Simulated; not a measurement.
## Changed inputs in constrained RPA: MnS2 (1T sheet)

Wanted: the sensitivity and cost of U and J for MnS2 (1T sheet).

Method: constrained RPA on LDA, plane waves, PAW.

### 1. The starting structure

The cell holds 3 atoms: 1 Mn and 2 S. Its edges and angles: a = 2.984 Å, b = 2.984 Å, c = 29.382 Å, α = 90.0°, β = 90.0°, γ = 120.0°. Vacuum lies along c.

The structure was relaxed with LDA. The structure was generated from a model, not taken from a measurement. The runs that relaxed it are not among those shown. The program's search for lower electronic states was switched off, so nothing shows that the state found is the lowest. The default PAW set here is soft_2. Its files were made with PBE. The Coulomb interaction is cut off across the vacuum.

### 2. Base: Mn t2g + anion p, bands v8 to c1, 6×6×1 mesh, medium accuracy

Constrained RPA screens the interaction with every transition except those inside the target bands, which a later many-body model would treat itself.

input.yaml

```yaml
crystal:
  lattice:
    - [0.0, 2.10986579, 2.10986579]
    - [2.10986579, -2.10986579, 0.0]
    - [16.96351674, 16.96351674, -16.96351674]
  atoms:
    - { symbol: Mn, position: [0.0, 0.0, 0.3197713847] }
    - { symbol: S, position: [0.3333333333, 0.6666666667, 0.3681045804] }
    - { symbol: S, position: [0.6666666667, 0.3333333333, 0.2714381889] }
  periodic: [true, true, false]
kpoints:
  mp_grid: { grid: [9, 9, 1] }
hamiltonian:
  xc: lda
scf:
  occupations: { method: gaussian, width: 0.08 }
  n_extra_bands: 19
  max_iter: 150
  lower_state_search: "off"
output:
  crpa:
    kmesh: [6, 6, 1]
    target_bands: [v8, c1]
    projections:
      - { species: Mn, l: d, shell: 3, orbitals: [dxz, dyz, dxy] }
      - { species: S, l: p, shell: 3 }
  local_orbitals:
    kmesh: [12, 12, 1]
    orbitals:
      - { species: Mn, l: d, shell: 3, orbitals: [dxz, dyz, dxy] }
      - { species: S, l: p, shell: 3 }
    window: { bands: [v8, c1] }
    seedname: lo
```

On the command line:

```console
$ dft run input.yaml --threads 8 --pin off --max-ram 14745MiB --backend cpu --events-out ev --progress --plain --runs-dir out
```

Numbers of over 12 decimals in the logs are rounded to 6 here.

Output:

```text
scf.n_extra_bands = 19 over 14 filled bands (N_el = 27.0): the run solves 33 bands
Engine: dft, aarch64-unknown-linux-gnu
Pseudopotentials: kind: paw
Pseudopotential: Mn, paw, valence charge 15, recommended cutoff 420 eV (normal), Mn.paw
Pseudopotential: S, paw, valence charge 6, recommended cutoff 420 eV (normal), S.paw
Functional definition: SPW92
  exchange = slater_x
  correlation = pw_c
Crystal: 3 atoms, lattice volume = 226.541 Å³
Basis set: ecut = 420 eV, 4311 PW (Γ)
Bands: 33, of which v1, the nominal top of the filled ones, is band 14 counted from 1 (13 counted from 0)
Symmetry: 12 space group operations
Space group: P-3m1 (ITA 164), of the structure as read, at distance tolerance 6.1e-5 Å
k-points: 12 of 81
Non-local potential: Mn, projectors of the file, l = 0: 3, l = 1: 2, l = 2: 3, l = 3: 1
Non-local potential: S, projectors of the file, l = 0: 2, l = 1: 2, l = 2: 2
PAW form: soft (Blöchl's): semilocal exchange-correlation on the pseudo side does not see the compensation charge
PAW frozen core: Mn, regenerated for the run's functional, and the local potential with it (the file was generated under x = pbe(κ = 0.804, μ = 0.219515), c = pbe(β = 0.066725))
PAW frozen core: S, regenerated for the run's functional, and the local potential with it (the file was generated under x = pbe(κ = 0.804, μ = 0.219515), c = pbe(β = 0.066725))
PAW one-centre angular grid: Mn, 590 points (default); XC on 64 Gauss nodes
PAW one-centre angular grid: S, 110 points (default); XC on 64 Gauss nodes
Initial density: superposition of atomic densities (neutral atoms: chi_scale 0, normalization atom), corrected by the library's trained network
Initial wavefunctions: pseudopotential atomic-orbital guess
Functional: x = slater, c = lda
SCF iter   1: F=—  HF=-5581.541805 eV  |F-HF|=—  |Δ(HF+E_count)|=         —  Δρ=9.46e-3  dr2=2.29e-1  ethr=1.77e-3  ⟨swp⟩=12.7  Hψ=3421  notcnv=0  defer=88
preconditioner: auto → LDOS  [insulator: Δε(μ)=0.100 eV  Ē_g=14.035 eV  σ=0.080 eV  W_gap=0.60  n_scr=16 (ndim 8)  ℏωp=10.8 eV  f_vac=0.769  D(μ)=5.53/eV (n_scr^D=18)  ε∞_Penn≈1.6  β→1.0]
SCF iter   2: F=—  HF=-5581.527506 eV  |F-HF|=—  |Δ(HF+E_count)|=   1.43e-2  Δρ=8.06e-3  dr2=9.69e-2  ethr=8.46e-4  ⟨swp⟩=2.6  Hψ=596  notcnv=0  defer=155
SCF iter   3: F=—  HF=-5581.518887 eV  |F-HF|=—  |Δ(HF+E_count)|=   8.62e-3  Δρ=4.08e-3  dr2=3.13e-2  ethr=3.59e-4  ⟨swp⟩=2.7  Hψ=347  notcnv=0  defer=155
SCF iter   4: F=—  HF=-5581.517820 eV  |F-HF|=—  |Δ(HF+E_count)|=   1.07e-3  Δρ=9.56e-4  dr2=2.95e-3  ethr=1.16e-4  ⟨swp⟩=1.8  Hψ=314  notcnv=0  defer=155
SCF iter   5: F=—  HF=-5581.519418 eV  |F-HF|=—  |Δ(HF+E_count)|=   1.60e-3  Δρ=4.84e-4  dr2=4.43e-4  ethr=1.09e-5  ⟨swp⟩=3.1  Hψ=456  notcnv=0  defer=155
[...]
cRPA screening: q 28/36 (q-point 15)
cRPA screening: q 30/36 (q-point 16)
cRPA screening: q 34/36 (q-point 17)
cRPA screening: q 36/36 (q-point 22)
SCF converged after 10 iterations
Free energy (F): -5581.519649 eV
Harris-Foulkes:  -5581.519649 eV  (|F-HF|=2.00e-10)
Internal energy: -5581.498636 eV  (E = F + TS)
E sigma→0 (E₀):  -5581.509143 eV
Entropy (-TS):   -0.021014 eV (-7.005 meV/atom)
Fermi energy:    -5.348651 eV
--- Per-component energies (eV) ---
  E_band       = -698.296698
  E_kinetic    = 526.882140
  E_local      = -54797.402183  (includes V_loc(G=0)·N_el)
  E_nonlocal   = 301.865381
  E_hartree    = 26950.610138
  E_xc         = -308.424317
  E_vxc        = -324.684502  (∫ρ·V_xc dr)
  E_paw        = -2377.716848  (= ΣΔE_a)
  E_vpaw       = -306.175944  (= ΣTr[D̂ρ^β])
  E_aug_tail   = -0.000007  (compensation charges beyond the density's cutoff)
  E_ewald      = 24121.996712
  E_core_change = 0.690348  (= ΣΔE_core)
  E_smearing   = -0.021014  (= −TS)
  E_closure    = -0.000000  (closes the sum)
  Σ components = -5581.519649   (vs F -5581.519649, Δ=0.00e0)
--- Band table (eV; the first three rows and the last of 12) ---
  k-point 0: bands = [... 10 lower, -6.6963, -6.6963, -6.5433, -4.6094, -4.6094, -2.2158, -2.2158, -0.6618, ... 15 higher]
  k-point 1: bands = [... 10 lower, -7.1869, -6.9186, -6.5966, -4.9795, -4.5447, -3.0181, -2.4386, -0.3921, ... 15 higher]
  k-point 2: bands = [... 10 lower, -7.4040, -7.1954, -6.7831, -5.2223, -4.6794, -3.8301, -2.7155, 0.3384, ... 15 higher]
  k-point 11: bands = [... 10 lower, -8.9035, -8.9035, -5.6959, -5.3964, -5.3964, -3.5995, -3.5995, 1.0526, ... 15 higher]
  the weakly bound empty levels are not read free of the cell's end (no_gap_told)
--- cRPA (band scheme, projected local orbitals): target bands 7..15 (1-based), 9 Wannier function(s), 6×6×1 mesh, 30 bands' worth read of 35 solved, ecut_chi 136.0 eV, v(q+G=0) probe_charge, pair densities all_electron ---
  χ-basis size per q: N_G = 791..827
  window electrons = 15.0000, filled by tetrahedron_uncorrected; constrained ε̄⁻¹(q = 0, 0) head = 0.578867; min gauge Gram eig = 0.2599
  Kanamori averages over each shell's own Wannier functions (sites counted from 0, functions from 1):
  Each shell's averages of U are screened by what lies outside the whole window alone: parameters of one model of all the shells.
    Site 0, 3D, 3 of 5 d orbitals (Wannier functions 1, 2, 3; wannier90's mr 2, 3, 5):
      screened: U = 4.1946 eV, U' = 3.0826 eV, J = 0.5469 eV
      screened, to within: U = 8.7e-3 eV, U' = 8.7e-3 eV, J = 9.7e-4 eV
      bare: V = 19.9990 eV, V' = 18.5346 eV, J = 0.7231 eV
    Site 1, 3P, 3 of 3 p orbitals (Wannier functions 4, 5, 6; wannier90's mr 1, 2, 3):
      screened: U = 3.6662 eV, U' = 2.7999 eV, J = 0.3333 eV
      screened, to within: U = 6.8e-3 eV, U' = 6.8e-3 eV, J = 7.6e-4 eV
      bare: V = 11.6693 eV, V' = 9.9864 eV, J = 0.5510 eV
    Site 2, 3P, 3 of 3 p orbitals (Wannier functions 7, 8, 9; wannier90's mr 1, 2, 3):
      screened: U = 3.6662 eV, U' = 2.7999 eV, J = 0.3333 eV
      screened, to within: U = 6.8e-3 eV, U' = 6.8e-3 eV, J = 7.6e-4 eV
      bare: V = 11.6693 eV, V' = 9.9864 eV, J = 0.5510 eV
  Hermiticity witness max|P − P†| over intra, direct and exchange elements: 1.24e-14 eV (screened), 8.88e-16 eV (bare)
  Reality witness max|Im| over intra, direct and exchange elements: 3.42e-12 eV (screened), 1.22e-11 eV (bare)
```

The job ended after 2.1 min (8 threads of Arm Neoverse V2, shared host; peak memory 2.3 GiB).

This step gave:

* U: 4.195 eV
* U prime (inter-orbital): 3.083 eV
* J: 0.5469 eV
* bare V: 20.00 eV
* bare J: 0.7231 eV
* stated bound on U: 0.008632 eV
* U over bare V: 0.2097
* electrons in the window: 15.00
* head of the constrained inverse dielectric matrix: 0.5789
* least eigenvalue of the projection's overlap: 0.2599
* target functions: 9
* bands in the sums: 30
* r.m.s. miss of the model bands: 0.002919 eV
* width of the target bands: 8.334 eV
* weight of the projected orbitals in the window: 0.9535

On the Mn t2g shell, screening brings the on-site interaction from 20.0 eV down to U = 4.19 eV.

### 3. Changed: 9×9×1 mesh

input.yaml, as its differences from that of step 2:

```diff
@@ -21,3 +21,3 @@
   crpa:
-    kmesh: [6, 6, 1]
+    kmesh: [9, 9, 1]
     target_bands: [v8, c1]
@@ -26,8 +26 @@
       - { species: S, l: p, shell: 3 }
-  local_orbitals:
-    kmesh: [12, 12, 1]
-    orbitals:
-      - { species: Mn, l: d, shell: 3, orbitals: [dxz, dyz, dxy] }
-      - { species: S, l: p, shell: 3 }
-    window: { bands: [v8, c1] }
-    seedname: lo
```

Output:

```text
[...]
Crystal: 3 atoms, lattice volume = 226.541 Å³
Basis set: ecut = 420 eV, 4311 PW (Γ)
Bands: 33, of which v1, the nominal top of the filled ones, is band 14 counted from 1 (13 counted from 0)
Symmetry: 12 space group operations
[...]
k-points: 12 of 81
[...]
SCF iter   1: F=—  HF=-5581.541805 eV  |F-HF|=—  |Δ(HF+E_count)|=         —  Δρ=9.46e-3  dr2=2.29e-1  ethr=1.77e-3  ⟨swp⟩=12.7  Hψ=3421  notcnv=0  defer=88
[...]
SCF iter  10: F=-5581.519649 eV  HF=-5581.519649 eV  |F-HF|=2.00e-10  |Δ(HF+E_count)|=   6.08e-8  Δρ=8.97e-7  dr2=8.14e-10  ethr=3.70e-10  ⟨swp⟩=18.8  Hψ=3475  notcnv=0
SCF 1 converged in 10 iterations: F = -5581.519649 eV  dr2 = 8.14e-10
[...]
NSCF: frozen V_eff on 12 k-points
[...]
cRPA screening: q 1/81
cRPA screening: q 2/81
cRPA screening: q 6/81 (q-point 3)
cRPA screening: q 10/81 (q-point 4)
cRPA screening: q 14/81 (q-point 5)
[...]
k-point 11: bands = [... 10 lower, -8.9035, -8.9035, -5.6959, -5.3964, -5.3964, -3.5995, -3.5995, 1.0526, ... 15 higher]
  the weakly bound empty levels are not read free of the cell's end (no_gap_told)
[...]
χ-basis size per q: N_G = 791..831
[...]
Site 0, 3D, 3 of 5 d orbitals (Wannier functions 1, 2, 3; wannier90's mr 2, 3, 5):
      screened: U = 4.1456 eV, U' = 3.0283 eV, J = 0.5492 eV
      screened, to within: U = 1.1e-2 eV, U' = 1.1e-2 eV, J = 1.1e-3 eV
      bare: V = 20.0377 eV, V' = 18.5694 eV, J = 0.7250 eV
    Site 1, 3P, 3 of 3 p orbitals (Wannier functions 4, 5, 6; wannier90's mr 1, 2, 3):
      screened: U = 3.5681 eV, U' = 2.7018 eV, J = 0.3328 eV
      screened, to within: U = 6.9e-3 eV, U' = 6.9e-3 eV, J = 7.8e-4 eV
      bare: V = 11.6431 eV, V' = 9.9619 eV, J = 0.5503 eV
    Site 2, 3P, 3 of 3 p orbitals (Wannier functions 7, 8, 9; wannier90's mr 1, 2, 3):
      screened: U = 3.5681 eV, U' = 2.7018 eV, J = 0.3328 eV
      screened, to within: U = 6.9e-3 eV, U' = 6.9e-3 eV, J = 7.8e-4 eV
      bare: V = 11.6431 eV, V' = 9.9619 eV, J = 0.5503 eV
[...]
[key lines of the parts left out:]
SCF converged after 10 iterations
Free energy (F): -5581.519649 eV
Fermi energy:    -5.348651 eV
```

Run time: 8.7 min. Hardware: 8 threads; peak memory 2.4 GiB; 67 min of CPU time.

Numbers from this step:

```yaml
u: 4.146 eV
u_prime_inter_orbital: 3.028 eV
j: 0.5492 eV
bare_v: 20.04 eV
bare_j: 0.7250 eV
stated_bound_on_u: 0.01054 eV
u_over_bare_v: 0.2069
electrons_in_the_window: 15.00
head_of_the_constrained_inverse_dielectric_matrix: 0.5538
least_eigenvalue_of_the_projection_s_overlap: 0.2599
target_functions: 9
bands_in_the_sums: 30
width_of_the_target_bands: 8.334 eV
weight_of_the_projected_orbitals_in_the_window: 0.9535
```

On the Mn t2g shell, screening brings the on-site interaction from 20.0 eV down to U = 4.15 eV.

### 4. Changed: accuracy high

input.yaml, as its differences from that of step 3:

```diff
@@ -21,3 +21,3 @@
   crpa:
-    kmesh: [9, 9, 1]
+    kmesh: [6, 6, 1]
     target_bands: [v8, c1]
@@ -26 +26,2 @@
       - { species: S, l: p, shell: 3 }
+    accuracy: high
```

Output:

```text
[...]
Crystal: 3 atoms, lattice volume = 226.541 Å³
Basis set: ecut = 420 eV, 4311 PW (Γ)
Bands: 33, of which v1, the nominal top of the filled ones, is band 14 counted from 1 (13 counted from 0)
Symmetry: 12 space group operations
[...]
k-points: 12 of 81
[...]
screened: U = 3.6682 eV, U' = 2.8012 eV, J = 0.3335 eV
      screened, to within: U = 5.1e-4 eV, U' = 5.1e-4 eV, J = 7.0e-5 eV
      bare: V = 11.6693 eV, V' = 9.9864 eV, J = 0.5510 eV
    Site 2, 3P, 3 of 3 p orbitals (Wannier functions 7, 8, 9; wannier90's mr 1, 2, 3):
      screened: U = 3.6682 eV, U' = 2.8012 eV, J = 0.3335 eV
      screened, to within: U = 5.1e-4 eV, U' = 5.1e-4 eV, J = 7.0e-5 eV
      bare: V = 11.6693 eV, V' = 9.9864 eV, J = 0.5510 eV
[...]
[key lines of the parts left out:]
SCF converged after 10 iterations
Free energy (F): -5581.519649 eV
Fermi energy:    -5.348651 eV
```

The job ended after 3.2 min (8 threads; peak memory 2.4 GiB; 24 min of CPU time).

This step gave:

- U: 4.197 eV
- U prime (inter-orbital): 3.085 eV
- J: 0.5471 eV
- bare V: 20.00 eV
- bare J: 0.7231 eV
- stated bound on U: 8.20e-4 eV
- U over bare V: 0.2099
- electrons in the window: 15.00
- head of the constrained inverse dielectric matrix: 0.5789
- least eigenvalue of the projection's overlap: 0.2599
- target functions: 9
- bands in the sums: 30
- width of the target bands: 8.334 eV
- weight of the projected orbitals in the window: 0.9535

On the Mn t2g shell, screening brings the on-site interaction from 20.0 eV down to U = 4.20 eV.

### 5. Changed: smooth pair densities

input.yaml, as its differences from that of step 4:

```diff
@@ -26,2 +26,2 @@
       - { species: S, l: p, shell: 3 }
-    accuracy: high
+    pair_densities: pseudo
```

Output:

```text
[...]
Crystal: 3 atoms, lattice volume = 226.541 Å³
Basis set: ecut = 420 eV, 4311 PW (Γ)
Bands: 33, of which v1, the nominal top of the filled ones, is band 14 counted from 1 (13 counted from 0)
Symmetry: 12 space group operations
[...]
k-points: 12 of 81
[...]
screened, sum over states alone: U = 4.0676 eV, U' = 2.9742 eV, J = 0.4228 eV
      bare: V = 11.6693 eV, V' = 9.9864 eV, J = 0.5510 eV
    Site 2, 3P, 3 of 3 p orbitals (Wannier functions 7, 8, 9; wannier90's mr 1, 2, 3):
      screened: U = 3.6714 eV, U' = 2.7998 eV, J = 0.3359 eV
      screened, to within: U = 9.5e-3 eV, U' = 9.5e-3 eV, J = 8.6e-4 eV
      screened, sum over states alone: U = 4.0676 eV, U' = 2.9742 eV, J = 0.4228 eV
      bare: V = 11.6693 eV, V' = 9.9864 eV, J = 0.5510 eV
[...]
[key lines of the parts left out:]
SCF converged after 10 iterations
Free energy (F): -5581.519649 eV
Fermi energy:    -5.348651 eV
```

It took 1.8 min on 8 threads; peak memory 2.2 GiB.

This step gave:

```yaml
u: 4.230 eV
u_prime_inter_orbital: 3.074 eV
j: 0.5684 eV
bare_v: 20.00 eV
bare_j: 0.7231 eV
stated_bound_on_u: 0.01237 eV
u_over_bare_v: 0.2115
electrons_in_the_window: 15.00
head_of_the_constrained_inverse_dielectric_matrix: 0.5790
least_eigenvalue_of_the_projection_s_overlap: 0.2599
target_functions: 9
bands_in_the_sums: 30
width_of_the_target_bands: 8.334 eV
weight_of_the_projected_orbitals_in_the_window: 0.9535
```

On the Mn t2g shell, screening brings the on-site interaction from 20.0 eV down to U = 4.23 eV.

### 6. Changed: a wide Fermi-Dirac smearing

input.yaml, as its differences from that of step 5:

```diff
@@ -15,3 +15,3 @@
 scf:
-  occupations: { method: gaussian, width: 0.08 }
+  occupations: { method: fermi_dirac, width: 0.5 }
   n_extra_bands: 19
@@ -26,2 +26 @@
       - { species: S, l: p, shell: 3 }
-    pair_densities: pseudo
```

Output:

```text
scf.n_extra_bands = 19 over 14 filled bands (N_el = 27.0): the run solves 33 bands
Engine: dft, aarch64-unknown-linux-gnu
Pseudopotentials: kind: paw
Pseudopotential: Mn, paw, valence charge 15, recommended cutoff 420 eV (normal), Mn.paw
Pseudopotential: S, paw, valence charge 6, recommended cutoff 420 eV (normal), S.paw
Functional definition: SPW92
  exchange = slater_x
  correlation = pw_c
Crystal: 3 atoms, lattice volume = 226.541 Å³
[...]
k-point 11: bands = [... 10 lower, -8.9264, -8.9264, -5.6545, -5.4413, -5.4413, -3.6096, -3.6096, 1.0368, ... 15 higher]
  the weakly bound empty levels are not read free of the cell's end (no_gap_told)
Error: cRPA refused: cRPA: band c2 at k-index 0 must be full below output.crpa.target_bands = [v8, c1] or empty above, but its occupation deviates by 1.25e-3 of a full band (tolerance 1e-3). Include the band in the window or, for the tail of a fermi_dirac temperature, lower scf.occupations.width or leave the width out
[key lines of the parts left out:]
SCF converged after 7 iterations
Free energy (F): -5582.709048 eV
Fermi energy:    -5.553712 eV
```

Wall time 1.6 s (8 threads); peak memory 0.61 GiB.

The self-consistent loop converged; the step after it was not made. The program's words: cRPA refused: cRPA: band c2 at k-index 0 must be full below output.crpa.target_bands = [v8, c1] or empty above, but its occupation deviates by 1.25e-3 of a full band (tolerance 1e-3). Include the band in the window or, for the tail of a fermi_dirac temperature, lower scf.occupations.width or leave the width out

The fault put into this input: a wide Fermi-Dirac smearing.

(Part 1 of 2 ends here.)

[Paths, hosts, dates, memory and timing lines, banners, echoed tables and standing remarks are left out of the program output.]

[Logs are printed without paths, hosts, clocks, repeated set-up lines and the standing remarks that a program may print on its own settings, such as how far it seeks lower states.]

[Runs of the session that timed out or met a known fault of the program may be left out.]

[Hosts, paths, dates, database ids (printed as entryN), source tags and the programs' standing remarks are cut or masked in the printed files.]
